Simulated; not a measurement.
## 2H-WTe2 4 layers, 2H (AA'): dipole of the cell against applied field, fitted and tested on a withheld row

System: 2H-WTe2 4 layers, 2H (AA'), 8 Te and 4 W in the cell. Cell as run: a = 3.503, b = 3.503, c = 42.256 Å, angles 90.0, 90.0, 120.0°, 12 atoms. From the study “4-layer 2H-WTe2 (2H stacking) in a perpendicular field”.

Method: plane-wave DFT, PBE-D3(BJ), built-in PAW (set soft_1); response to a field along the normal, atoms held; PAW set soft_1. The program's warnings: xc potential rough in thin density. Semilocal functionals give gaps that are too small, and excitons are not included. Spin-orbit coupling is left out, which matters for the bands of elements this heavy.

Results; the value marked ? is withheld:

```tsv
applied field (V/Å)	dipole of the cell (e·Å)
-0.1	-0.1479
0	0.0000
0.1	?
0.2	0.2959
0.3	0.4439
```

Q: Fit the rows given and predict the dipole of the cell at applied field = 0.1 V/Å.

**Law.** In a weak field the induced dipole is proportional to the field, so the points should lie on a straight line whose intercept is the permanent dipole. In symbols, p = c0 + c1 F, with dipole of the cell in e·Å.

**Fit.** Least squares on 4 rows: the means are 0.1 for F and 0.147975 for the value; the sums about the means are Sxx = 0.1 and Sxy = 0.14795. So c1 = Sxy/Sxx = 1.4795 and c0 = 0.147975 − c1 × 0.1 = 2.5000e-5.

```tsv
applied field (V/Å)	computed	fit	computed − fit
-0.1	-0.1479	-0.14793	0.00002
0	0.0000	0.00003	-0.00003
0.2	0.2959	0.29592	-0.00002
0.3	0.4439	0.44388	0.00002
```

The slope, 1.48 e Å²/V, is the response of the cell; times 14.40 eV Å it is a polarisability volume α of 21.3 Å³. Over the cell's area of 10.62 Å², 4πα/A = 25.2 Å, which in a slab model is d (1 − 1/ε).

**Prediction.** At applied field = 0.1 V/Å the law predicts 0.14797 e·Å. The computed value is 0.1479 e·Å, within one unit of its last digit of the prediction. The row lies between fitted rows, so this is an interpolation. The miss is of the size of the rounding of the printed values.

Measured cost of this study's runs, whether or not they are used above (PBE-D3(BJ), Te2W, 12 atoms, k-mesh 18×18×1, cutoff 420 eV), all on 4 threads of Intel Xeon Platinum 8375C at 2.90GHz (Ice Lake), shared host:

| run | runs | wall time |
| --- | --- | --- |
| SCF, bands and DOS | 1 | 85 s |
| SCF and bands | 4 | 83 to 87 s each |

[Logs are printed without paths, hosts, clocks, repeated set-up lines and the standing remarks that a program may print on its own settings, such as how far it seeks lower states.]

[Hosts, paths, dates, database ids (printed as entryN), source tags and the programs' standing remarks are cut or masked in the printed files.]

[Maps of the electrostatic potential energy from the program leave out the sawtooth potential of an applied field or a dipole correction, so their vacuum need not be flat; planar profiles and work functions include it.]
